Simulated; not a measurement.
# Structural relaxation of random alloy of the zinc-blende GaP-GaAs line, x = 0.875 (64 atoms), part 2 of 2

Aim: bring random alloy of the zinc-blende GaP-GaAs line, x = 0.875 (64 atoms) to a nearby minimum of the energy and see what moves.

Kohn-Sham DFT, PBE, PAW (set soft_2), plane waves.

The cell: 32 Ga, 28 As and 4 P. The host structure and its lattice constant were typed by rule, without a check against the phase diagram. Only the Γ point is sampled in the main run, in a cell whose shortest periodic width is 11 Å.

So far. Step 3 (Cell and atoms relaxed): The relaxation changed the energy by -9.28 meV/atom, and atoms moved by 0.049 Å r.m.s., 0.10 Å at most. Step 6 (K-mesh 2×2×2): Forces differ from those of the single point at the relaxed geometry by 7.9 meV/Å r.m.s.; the energy by -92 meV/atom, the pressure by -0.14 GPa and the gap by +0.015 eV. It took 3.2 min and 8 cycles; the reference's time can't be set against it, since the two runs asked for unlike analyses.

## Step 7: Functional HSE06

HSE06 mixes in a quarter of exact exchange at short range, which counters self-interaction, at a higher cost.

This step: Kohn-Sham DFT, HSE06, PAW (set soft_2), plane waves.

Contents of input.yaml:

```yaml
crystal:
  lattice:
    - [11.43393, 0.00029, -0.00017]
    - [0.00029, 11.43492, 0.00013]
    - [-0.00017, 0.00013, 11.43425]
  atoms:
    [... the 64 atom lines of step 5 ...]
kpoints:
  mp_grid: { grid: [1, 1, 1] }
hamiltonian:
  xc: hse06
scf:
  occupations: { method: fermi_dirac, width: 0.025 }
output:
  forces: true
  stress: true
  populations: true
  dos:
    method: { smearing: { sigma: 0.08 } }
    de: 0.05
    projected: { site_lists: { As: [As], Ga: [Ga], P: [P] } }
  eigenvalues: true
```

Run with:

```console
$ dft run input.yaml --threads 4 --pin off --max-ram 8192MiB --backend cpu --events-out ev --progress --plain --runs-dir out
```

The job ended after 6.6 min (4 threads of Intel Xeon Platinum 8488C (Sapphire Rapids), shared host; peak memory 5.5 GiB; 25 min of CPU time).

The program notes that the gap was narrow in the semilocal warm-up, the exchange threshold is loose for the stress and the SCF threshold is loose for the stress.

Geometry and reference: those of the single point at the relaxed geometry.

Forces differ from those of the single point at the relaxed geometry by 11 meV/Å r.m.s.; the pressure by -2.1 GPa and the gap by +0.93 eV. It took 6.6 min and 26 cycles; the reference's time can't be set against it, since the two runs asked for unlike analyses.

Numbers from this run:

```
free energy                                      : -260121.7093 eV
free energy per atom                             : -4064.4017 eV/atom
SCF cycles                                       : 26
pressure                                         : -2.084 GPa
r.m.s. force component                           : 0.01067 eV/Å
longest force                                    : 0.0439 eV/Å
Fermi energy                                     : 7.695 eV
gap (highest filled to lowest empty level) : 1.228 eV
spilling of the projection                       : 0.001547
```

Löwdin charges by element (they lack the spilled electrons, 0.021 e an atom on average):

```csv
element,coordination,atoms,mean charge (e),spread,least,most
As,all,28,-0.0851,0.0012,-0.0872,-0.0827
Ga,all,32,0.125,0.0027,0.12,0.131
P,all,4,-0.0717,0.001,-0.0734,-0.0708
```

Density of states as counts of states in windows of 1 eV (from the Fermi level), total and the larger projections:

```csv
from (eV),to (eV),total,As p,Ga p,Ga s,P p,As s
-14,-13,12.0,0.4,2.4,2.6,0.1,5.8
-13,-12,32.0,0.8,6.7,4.7,0.1,17.0
-12,-11,18.0,0.0,4.8,0.0,0.0,11.0
-11,-8,0.0,0.0,0.0,0.0,0.0,0.0
-8,-7,26.0,10.0,1.5,12.4,1.7,0.2
-7,-6,24.0,8.9,2.2,8.6,1.4,2.2
-6,-5,0.0,0.0,0.0,0.0,0.0,0.0
-5,-4,44.0,20.6,11.8,4.4,4.4,2.0
-4,-3,28.0,15.5,10.3,0.4,1.5,0.1
-3,-2,26.6,15.4,7.7,0.0,3.2,0.0
-2,-1,37.4,25.3,9.7,0.0,2.0,0.0
-1,0,6.0,4.6,0.8,0.0,0.5,0.0
0,1,2.3,0.0,0.1,1.3,0.0,0.7
1,2,20.0,3.0,6.1,5.1,0.5,2.9
2,3,34.9,7.1,13.4,8.2,1.0,2.6
3,4,18.3,3.2,7.9,2.0,0.5,1.8
4,5,40.2,11.6,15.2,4.6,1.8,0.0
```

Between -26 and -14 eV lie 322 more states.

The stored curve holds about 576 of the 856 electrons; the rest, give or take the few that broadening carries across the Fermi level, lie in deeper levels below its range.

The levels nearest the highest filled one (over half full), pooled over k-points and spins:

```csv
level less the highest filled one (eV),occupation
-1.11,2
-1.10,2
-1.10,2
-0.006,2
-0.0053,2
0,2
1.23,0
1.71,0
1.72,0
1.72,0
1.72,0
2.12,0
```

## Step 8: Functional r2SCAN (500 eV)

The meta-GGA r2SCAN uses the kinetic energy density as well as the density and its gradient. Besides, the cutoff goes from 420 to 500 eV.

This step: Kohn-Sham DFT, r2SCAN, PAW (set soft_2), plane waves.

input.yaml, as its differences from that of step 7:

```diff
@@ -10,3 +10,3 @@
 hamiltonian:
-  xc: hse06
+  xc: r2scan
 scf:
```

Run time: 45 s. Hardware: 4 threads; peak memory 4.8 GiB.

Geometry and reference: those of the single point at the relaxed geometry.

Forces differ from those of the single point at the relaxed geometry by 11 meV/Å r.m.s.; the pressure by -2.7 GPa and the gap by +0.48 eV. It took 45 s and 9 cycles; the reference's time can't be set against it, since the two runs asked for unlike analyses.

## Step 9: Functional PBEsol

PBEsol restores the gradient expansion of exchange for slowly varying densities and usually gives shorter bonds in solids than PBE.

This step: Kohn-Sham DFT, PBEsol, PAW (set soft_2), plane waves.

input.yaml, as its differences from that of step 8:

```diff
@@ -10,3 +10,3 @@
 hamiltonian:
-  xc: r2scan
+  xc: pbesol
 scf:
```

Wall time 18 s (4 threads); peak memory 2.4 GiB.

Geometry and reference: those of the single point at the relaxed geometry.

Forces differ from those of the single point at the relaxed geometry by 5.6 meV/Å r.m.s.; the pressure by -2.8 GPa and the gap by -0.074 eV.

## Step 10: What each setting buys

Differences are against the single point at the relaxed geometry (Kohn-Sham DFT, PBE, PAW (set soft_2), plane waves), whose r.m.s. force component is 9.9e-4 eV/Å. Energies are set beside the reference only for runs with its functional, potentials and electron count. Times are for 4 threads of Intel Xeon Platinum 8488C (Sapphire Rapids), shared host. The reference's time includes grids, which some other runs skip.

```csv
run,"Δ force, r.m.s. (meV/Å)",Δ energy (meV/atom),Δ pressure (GPa),Δ gap (eV),cycles,time,host memory (GiB)
reference,-,-,-,-,9,23 s,2.4
k-mesh 2×2×2,7.9,-91.9,-0.137,0.0147,8,3.2 min,5.9
functional HSE06,10.6,-,-2.09,0.933,26,6.6 min,5.5
functional r2SCAN (500 eV),11.4,-,-2.65,0.483,9,45 s,4.8
functional PBEsol,5.59,-,-2.81,-0.0738,8,18 s,2.4
```

## Step 11: Results

| Item | Value |
| --- | --- |
| energy change in the relaxation | -9.277 meV/atom |
| r.m.s. displacement | 0.049 Å |
| largest displacement | 0.103 Å |
| free energy per atom | -4063.5636 eV/atom |
| density | 4.946 g/cm³ |
| pressure | 0.002054 GPa |
| r.m.s. force component | 0.00099 eV/Å |
| gap (highest filled to lowest empty level) | 0.2942 eV |
| wall time of the 7 DFT runs | 12 min |

What this shows: Relaxation lowers the energy by 9.28 meV/atom and moves atoms by 0.049 Å r.m.s.; the r.m.s. force component goes from 0.26 to 9.9e-4 eV/Å. Displacements are taken in the final cell, so they leave out its strain. By the final cutoffs no bond was broken or made. The cell shrank by 0.1 % in volume. First to last step the energy falls by 0.594 eV, across changes of basis; the largest move, 0.10 Å, is that of Ga41. The Ga-P bonds change most in mean length: from 2.476 Å (spread 0.031) to 2.416 Å (spread 0.005). With the cutoffs above, all As atoms have 4, all Ga atoms have 4 and all P atoms have 4 bonded neighbours. Between filled and empty levels lie 0.294 eV (at Γ alone); a semilocal functional tends to put such gaps too low.

Among the changes of functional, dispersion, potentials or spin set against this reference, functional r2SCAN (500 eV) moves the forces most, by 11 meV/Å r.m.s. The gap changes by +0.93 eV with HSE06.

[Logs are printed without paths, hosts, clocks, repeated set-up lines and the standing remarks that a program may print on its own settings, such as how far it seeks lower states.]

[Hosts, paths, dates, database ids (printed as entryN), source tags and the programs' standing remarks are cut or masked in the printed files.]
